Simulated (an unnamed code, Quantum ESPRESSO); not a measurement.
# Li(110), 5 layers: capacitance across a vacuum gap, part 4 of 5

How does the Fermi level of Li(110), 5 layers move as charge is added against a counter-electrode?

Quantum ESPRESSO 7.5; plane-wave DFT, PBE, GBRV ultrasoft pseudopotentials; geometry by the unnamed code with PAW datasets.

So far. Step 8 (Ground state: charge 0.0517 e): The electrode's potential over the Fermi level goes from 4.865 to 6.700 eV, the far face's from 3.240 to 3.219 eV. Step 8 (Ground state: charge 0.0517 e): Gauss's law asks for a slope of 180.95 q/A = 1.086 eV/Å in the gap; the run gives 1.081.

## 10. Self-consistent run: constant Fermi level -3.5 eV

GC-SCF turns the question round: the Fermi level is set (gcscf_mu, against the electrode) and the charge is found.

File mu0.in:

```
&control
  prefix = 'mu0'
  outdir = './out'
  pseudo_dir = './pseudo'
  calculation = 'scf'
  tprnfor = .true.
/
&system
  ibrav = 0
  nat = 5
  ntyp = 1
  ecutwfc = 40
  ecutrho = 200
  occupations = 'smearing'
  smearing = 'mv'
  degauss = 0.02
  assume_isolated = 'esm'
  esm_bc = 'bc3'
  lgcscf = .true.
  gcscf_mu = -3.5
  gcscf_conv_thr = 0.001
/
&electrons
  conv_thr = 1e-09
  mixing_beta = 0.2
  electron_maxstep = 160
  mixing_mode = 'TF'
  diagonalization = 'rmm-davidson'
  diago_rmm_conv = .false.
  diago_full_acc = .true.
/
ATOMIC_SPECIES
  Li  6.9400  li_pbe_v1.4.uspp.F.UPF
CELL_PARAMETERS angstrom
  2.46780266630000 -1.74500000000000 0.00000000000000
  2.46780266630000 1.74500000000000 0.00000000000000
  0.00000000000000 0.00000000000000 24.87121066540000
ATOMIC_POSITIONS crystal
  Li  0.000000000000 0.000000000000 -0.093423532982
  Li  0.500000000000 0.500000000000 0.005799729518
  Li  0.000000000000 0.000000000000 0.105022992118
  Li  0.500000000000 0.500000000000 0.201368509784
  Li  0.000000000000 0.000000000000 0.294459182885
K_POINTS automatic
  8 8 1 0 0 0
```

Run with:

```
OMP_NUM_THREADS=1 mpirun -n 2 pw.x -nk 2 -in mu0.in > mu0.out
```

What it wrote:

```text
[banner, memory and clock lines left out]
Program PWSCF v.7.5 starts
[citation notice left out]

[...]
Message from routine iosys:
[...]
Message from routine setup:
[...]
bravais-lattice index     =            0
     lattice parameter (alat)  =       5.7116  a.u.
     unit-cell volume          =    1445.5376 (a.u.)^3
     number of atoms/cell      =            5
     number of atomic types    =            1
     number of electrons       =        15.00
     number of Kohn-Sham states=           12
     kinetic-energy cutoff     =      40.0000  Ry
     charge density cutoff     =     200.0000  Ry
     scf convergence threshold =      1.0E-09
     mixing beta               =       0.2000
     number of iterations used =            8  TF        mixing
     Exchange-correlation=  SLA  PW   PBX  PBC
                           (   1   4   3   4   0   0   0)

     Effective Screening Medium Method
     Boundary Conditions: Vacuum-Slab-Metal
     total charge in unit cell        =   0.0000
     grid points for fit at edges     =        4

     >>>>> Grand-Canonical SCF is activated <<<<<
     Initial Total Charge  =     0.000000 e
     Target Fermi Energy   =    -3.500000 eV
     Thr. of Fermi Energy  =     0.001000 eV
     Wave-shift of Kerker  =     0.400000 bohr^-1
     Wave-shift of Hartree =     1.500000 bohr^-1
     Mixing Rate of Fermi  =     0.050000

[...]
PseudoPot. # 1 for Li read from file:
     ./pseudo/li_pbe_v1.4.uspp.F.UPF
     Pseudo is Ultrasoft, Zval =  3.0
     Generated by new atomic code, or converted to UPF format
     Using radial grid of  751 points,  5 beta functions with:
                l(1) =   0
                l(2) =   0
                l(3) =   0
                l(4) =   1
                l(5) =   1
     Q(r) pseudized with 10 coefficients,  rinner =    1.150   1.150   1.150

     atomic species   valence    mass     pseudopotential
     Li                3.00     6.94000     Li( 1.00)

      4 Sym. Ops. (no inversion) found

[...]
number of k points=    21  Marzari-Vanderbilt smearing, width (Ry)=  0.0200
[...]
Dense  grid:    68917 G-vectors     FFT dimensions: (  25,  25, 216)

     Smooth grid:    49455 G-vectors     FFT dimensions: (  24,  24, 192)

     Initial potential from superposition of free atoms

     starting charge      12.7463, renormalised to      15.0000

     negative rho (up, down):  8.621E-05 0.000E+00
     Starting wfcs are   25 randomized atomic wfcs

     Self-consistent Calculation

     iteration #  1     ecut=    40.00 Ry     beta= 0.20
     Davidson diagonalization with overlap
     ethr =  1.00E-05,  avg # of iterations = 67.8

     negative rho (up, down):  6.905E-05 0.000E+00

     total energy              =     -72.70262783 Ry
     estimated scf accuracy    <       0.52725621 Ry

     total charge of GC-SCF    =       0.00270464 e
     the Fermi energy          =      -2.83876272 eV
                        (error :       0.66123728 eV)

     iteration #  2     ecut=    40.00 Ry     beta= 0.20
[...]
negative rho (up, down):  3.491E-04 0.000E+00

[...]
total energy              =     -72.25750070 Ry
     estimated scf accuracy    <       0.34073242 Ry

     total charge of GC-SCF    =       0.00823879 e
     the Fermi energy          =      -3.22172465 eV
                        (error :       0.27827535 eV)

     iteration #  3     ecut=    40.00 Ry     beta= 0.20
     RMM-DIIS diagonalization
     c_bands:  2 eigenvalues not converged
     c_bands:  2 eigenvalues not converged
     c_bands:  1 eigenvalues not converged
     c_bands:  1 eigenvalues not converged
[...]
negative rho (up, down):  3.290E-04 0.000E+00

[...]
total energy              =     -72.19520814 Ry
     estimated scf accuracy    <       0.07500717 Ry

     total charge of GC-SCF    =       0.01043744 e
     the Fermi energy          =      -2.09391065 eV
                        (error :       1.40608935 eV)

     iteration #  4     ecut=    40.00 Ry     beta= 0.20
     RMM-DIIS diagonalization
     c_bands:  1 eigenvalues not converged
     c_bands:  1 eigenvalues not converged
     c_bands:  1 eigenvalues not converged
[...]
negative rho (up, down):  3.382E-04 0.000E+00

[...]
total energy              =     -72.32397833 Ry
     estimated scf accuracy    <       0.00885940 Ry

     total charge of GC-SCF    =       0.00859378 e
     the Fermi energy          =      -3.87960439 eV
                        (error :       0.37960439 eV)

     iteration #  5     ecut=    40.00 Ry     beta= 0.20
[...]
negative rho (up, down):  3.475E-04 0.000E+00

[...]
total energy              =     -72.31998630 Ry
     estimated scf accuracy    <       0.00545675 Ry

     total charge of GC-SCF    =       0.00323925 e
     the Fermi energy          =      -3.69537875 eV
                        (error :       0.19537875 eV)

     iteration #  6     ecut=    40.00 Ry     beta= 0.20
     RMM-DIIS diagonalization
[...]
negative rho (up, down):  3.287E-04 0.000E+00

[...]
total energy              =     -72.31845556 Ry
     estimated scf accuracy    <       0.00119541 Ry

     total charge of GC-SCF    =       0.00441196 e
     the Fermi energy          =      -3.43645028 eV
                        (error :       0.06354972 eV)

[...]
iteration # 15     ecut=    40.00 Ry     beta= 0.20
[...]
c_bands:  1 eigenvalues not converged
[...]
negative rho (up, down):  9.200E-05 0.000E+00

[...]
total energy              =     -72.32180563 Ry
     estimated scf accuracy    <          6.3E-09 Ry

     total charge of GC-SCF    =       0.00504118 e
     the Fermi energy          =      -3.49911066 eV
                        (error :       0.00088934 eV)

     iteration # 16     ecut=    40.00 Ry     beta= 0.20
     RMM-DIIS diagonalization
[...]
negative rho (up, down):  4.605E-05 0.000E+00

[...]
total energy              =     -72.32180034 Ry
     estimated scf accuracy    <          5.7E-09 Ry

     total charge of GC-SCF    =       0.00507911 e
     the Fermi energy          =      -3.49915323 eV
                        (error :       0.00084677 eV)

     iteration # 17     ecut=    40.00 Ry     beta= 0.20
     RMM-DIIS diagonalization
     c_bands:  1 eigenvalues not converged
     c_bands:  1 eigenvalues not converged
[...]
negative rho (up, down):  4.263E-05 0.000E+00

[...]
total energy              =     -72.32179815 Ry
     estimated scf accuracy    <          1.9E-09 Ry

     total charge of GC-SCF    =       0.00507681 e
     the Fermi energy          =      -3.49975004 eV
                        (error :       0.00024996 eV)

     iteration # 18     ecut=    40.00 Ry     beta= 0.20
     RMM-DIIS diagonalization
     c_bands:  1 eigenvalues not converged
[...]
negative rho (up, down):  5.376E-06 0.000E+00

[...]
End of self-consistent calculation

          k = 0.0000 0.0000 0.0000 (  6185 PWs)   bands (ev):

   -50.5548 -50.4905 -50.1344 -50.0419 -50.0175  -6.9191  -6.5368  -5.7901
    -4.7794  -3.7133  -3.1395  -0.6980

          k = 0.0765 0.1083 0.0000 (  6201 PWs)   bands (ev):

   -50.5536 -50.4893 -50.1332 -50.0406 -50.0165  -6.7021  -6.3196  -5.5709
    -4.5529  -3.4613  -2.8552  -0.4501

[...]
the Fermi energy is    -3.4997 ev

!    total energy              =     -72.32177157 Ry
     estimated scf accuracy    <          6.5E-10 Ry

!    total charge of GC-SCF    =       0.00512156 e
     smearing contrib. (-TS)   =      -0.00052018 Ry
     internal energy E=F+TS    =     -72.32125139 Ry

     The total energy is F=E-TS. E is the sum of the following terms:
     one-electron contribution =   -2792.21379490 Ry
     hartree contribution      =    1387.56392673 Ry
     xc contribution           =     -16.81756307 Ry
     ewald contribution        =    1349.14749735 Ry
     pot.stat. contrib. (-muN) =      -0.00131750 Ry

     convergence has been achieved in  18 iterations

     Forces acting on atoms (cartesian axes, Ry/au):

     atom    1 type  1   force =     0.00000000    0.00000000    0.00357851
     atom    2 type  1   force =     0.00000000    0.00000000   -0.00217416
     atom    3 type  1   force =     0.00000000    0.00000000   -0.00166024
     atom    4 type  1   force =     0.00000000    0.00000000    0.00021174
     atom    5 type  1   force =     0.00000000    0.00000000    0.00000239

     Total force =     0.004509     Total SCF correction =     0.000054

[...]
```

This step gave:

* Fermi energy: -3.500 eV
* charge found by GC-SCF: 0.005122 e
* vacuum line at the lower end of the cell, over the Fermi level: 3.254 eV
* slope of the potential above: 0.1109 eV/Å
* vacuum line at the upper end of the cell, over the Fermi level: 3.501 eV

The potential energy, planar mean oscillates, so the rows of the table below give means over windows of 2.42 Å about each position, cut where the curve ends. Its maxima inside the range that stand out by 2 % of the span (Å: eV): -1.1: 1.83, 1.4: 1.89, 3.8: 1.76, 6.2: 1.54. Its minima: -2.4: -2.73, 0.1: -2.45, 2.6: -2.35, 5.1: -2.33, 7.4: -2.67.

Electrostatic potential energy of an electron; zero at the Fermi level. The potential energy, planar mean by z; means over each step:

```
 z (Å)  potential energy, planar mean (eV)
-11.23                                3.25
 -8.81                                3.25
 -6.39                                3.23
 -3.97                                1.98
 -1.55                              -0.277
  0.87                              -0.148
  3.29                              -0.195
  5.71                              -0.361
  8.13                               0.107
 10.55                                3.24
```

Gauss's law asks for a slope of 180.95 q/A = 0.108 eV/Å in the gap; the run gives 0.111.

## 11. Self-consistent run: constant Fermi level -6.0 eV

mu1.in, as its differences from the input of step 10:

```diff
@@ -1,3 +1,3 @@
 &control
-  prefix = 'mu0'
+  prefix = 'mu1'
   outdir = './out'
@@ -19,3 +19,3 @@
   lgcscf = .true.
-  gcscf_mu = -3.5
+  gcscf_mu = -6.0
   gcscf_conv_thr = 0.001
```

Run with:

```
OMP_NUM_THREADS=1 mpirun -n 2 pw.x -nk 2 -in mu1.in > mu1.out
```

What it wrote:

```text
[banner, memory and clock lines left out]
Program PWSCF v.7.5 starts
[...]
Message from routine iosys:
[...]
Message from routine setup:
[...]
number of electrons       =        15.00
     number of Kohn-Sham states=           12
     kinetic-energy cutoff     =      40.0000  Ry
     charge density cutoff     =     200.0000  Ry
[...]
number of k points=    21  Marzari-Vanderbilt smearing, width (Ry)=  0.0200
[...]
Dense  grid:    68917 G-vectors     FFT dimensions: (  25,  25, 216)
[...]
negative rho (up, down):  8.621E-05 0.000E+00
     Starting wfcs are   25 randomized atomic wfcs
[...]
negative rho (up, down):  6.325E-05 0.000E+00
[...]
estimated scf accuracy    <       0.52602939 Ry
[...]
the Fermi energy          =      -2.96376272 eV
[...]
negative rho (up, down):  5.736E-04 0.000E+00
[...]
estimated scf accuracy    <       0.34995781 Ry
[...]
the Fermi energy          =      -5.08101373 eV
[...]
negative rho (up, down):  8.238E-04 0.000E+00
[...]
estimated scf accuracy    <       0.20012731 Ry
[...]
the Fermi energy          =      -2.81225003 eV
[...]
negative rho (up, down):  7.051E-04 0.000E+00
[...]
estimated scf accuracy    <       0.05366574 Ry
[...]
the Fermi energy          =      -5.73655300 eV
[...]
negative rho (up, down):  4.611E-04 0.000E+00
[...]
estimated scf accuracy    <       0.01661159 Ry
[...]
the Fermi energy          =      -6.33711620 eV
[...]
negative rho (up, down):  3.050E-04 0.000E+00
[...]
estimated scf accuracy    <       0.00548353 Ry
[...]
the Fermi energy          =      -5.78710090 eV
[...]
negative rho (up, down):  4.700E-04 0.000E+00
[...]
estimated scf accuracy    <       0.01945285 Ry
[...]
the Fermi energy          =      -6.42878011 eV
[...]
negative rho (up, down):  4.963E-04 0.000E+00
[...]
estimated scf accuracy    <       0.00091818 Ry
[...]
the Fermi energy          =      -5.53914602 eV
[...]
negative rho (up, down):  4.263E-04 0.000E+00
[...]
estimated scf accuracy    <       0.00150791 Ry
[...]
the Fermi energy          =      -5.48459851 eV
[...]
negative rho (up, down):  3.107E-04 0.000E+00
[...]
estimated scf accuracy    <       0.00062014 Ry
[...]
the Fermi energy          =      -5.63596584 eV
[...]
negative rho (up, down):  2.466E-04 0.000E+00
[...]
estimated scf accuracy    <       0.00008807 Ry
[...]
the Fermi energy          =      -5.85209589 eV
[...]
negative rho (up, down):  1.046E-04 0.000E+00
[...]
estimated scf accuracy    <       0.00008720 Ry
[...]
the Fermi energy          =      -5.87419956 eV
[...]
negative rho (up, down):  8.861E-05 0.000E+00
[...]
estimated scf accuracy    <       0.00000517 Ry
[...]
the Fermi energy          =      -5.96052631 eV
[...]
negative rho (up, down):  9.124E-06 0.000E+00
[...]
estimated scf accuracy    <       0.00000710 Ry
[...]
the Fermi energy          =      -5.95462651 eV
[...]
negative rho (up, down):  2.843E-06 0.000E+00
[...]
estimated scf accuracy    <       0.00000352 Ry
[...]
the Fermi energy          =      -5.97522545 eV
[...]
negative rho (up, down):  1.017E-08 0.000E+00
[...]
estimated scf accuracy    <       0.00000060 Ry
[...]
the Fermi energy          =      -5.97052624 eV
[...]
estimated scf accuracy    <       0.00000020 Ry
[...]
the Fermi energy          =      -5.98592306 eV
[...]
estimated scf accuracy    <       0.00000009 Ry
[...]
the Fermi energy          =      -5.99087364 eV
[...]
estimated scf accuracy    <       0.00000007 Ry
[...]
the Fermi energy          =      -5.99659812 eV
[...]
estimated scf accuracy    <       0.00000003 Ry
[...]
the Fermi energy          =      -5.99854217 eV
[...]
estimated scf accuracy    <       0.00000002 Ry
[...]
the Fermi energy          =      -5.99806936 eV
[...]
estimated scf accuracy    <          8.6E-09 Ry
[...]
the Fermi energy          =      -5.99914945 eV
[...]
negative rho (up, down):  7.694E-08 0.000E+00
[...]
estimated scf accuracy    <          6.5E-09 Ry
[...]
the Fermi energy          =      -5.99935884 eV
[...]
negative rho (up, down):  2.737E-07 0.000E+00
[...]
estimated scf accuracy    <          2.0E-09 Ry
[...]
the Fermi energy          =      -5.99996309 eV
[...]
negative rho (up, down):  1.201E-06 0.000E+00
[...]
estimated scf accuracy    <          1.3E-09 Ry
[...]
the Fermi energy          =      -5.99983817 eV
[...]
negative rho (up, down):  8.978E-06 0.000E+00
[...]
the Fermi energy is    -6.0000 ev
!    total energy              =     -72.32566902 Ry
     estimated scf accuracy    <          5.9E-10 Ry
!    total charge of GC-SCF    =       0.04198553 e
     smearing contrib. (-TS)   =      -0.00036043 Ry
     internal energy E=F+TS    =     -72.32530859 Ry
[...]
one-electron contribution =   -2789.45005033 Ry
     hartree contribution      =    1384.80353855 Ry
     xc contribution           =     -16.80777888 Ry
     ewald contribution        =    1349.14749735 Ry
[...]
convergence has been achieved in  26 iterations
[...]
Total force =     0.004719     Total SCF correction =     0.000124
[...]
```

Numbers from this step:

```
Fermi energy                                                   : -6 eV
charge found by GC-SCF                                         : 0.04199 e
vacuum line at the lower end of the cell, over the Fermi level : 3.218 eV
slope of the potential above                                   : 0.8784 eV/Å
vacuum line at the upper end of the cell, over the Fermi level : 5.998 eV
```

Gauss's law asks for a slope of 180.95 q/A = 0.882 eV/Å in the gap; the run gives 0.878.

(Continued in part 5 of 5.)

[Logs are printed without paths, hosts, clocks, repeated set-up lines and the standing remarks that a program may print on its own settings, such as how far it seeks lower states.]

[Hosts, paths, dates, database ids (printed as entryN), source tags and the programs' standing remarks are cut or masked in the printed files.]

[Maps of the electrostatic potential energy from the unnamed code leave out the sawtooth potential of an applied field or a dipole correction, so their vacuum need not be flat; planar profiles and work functions include it.]
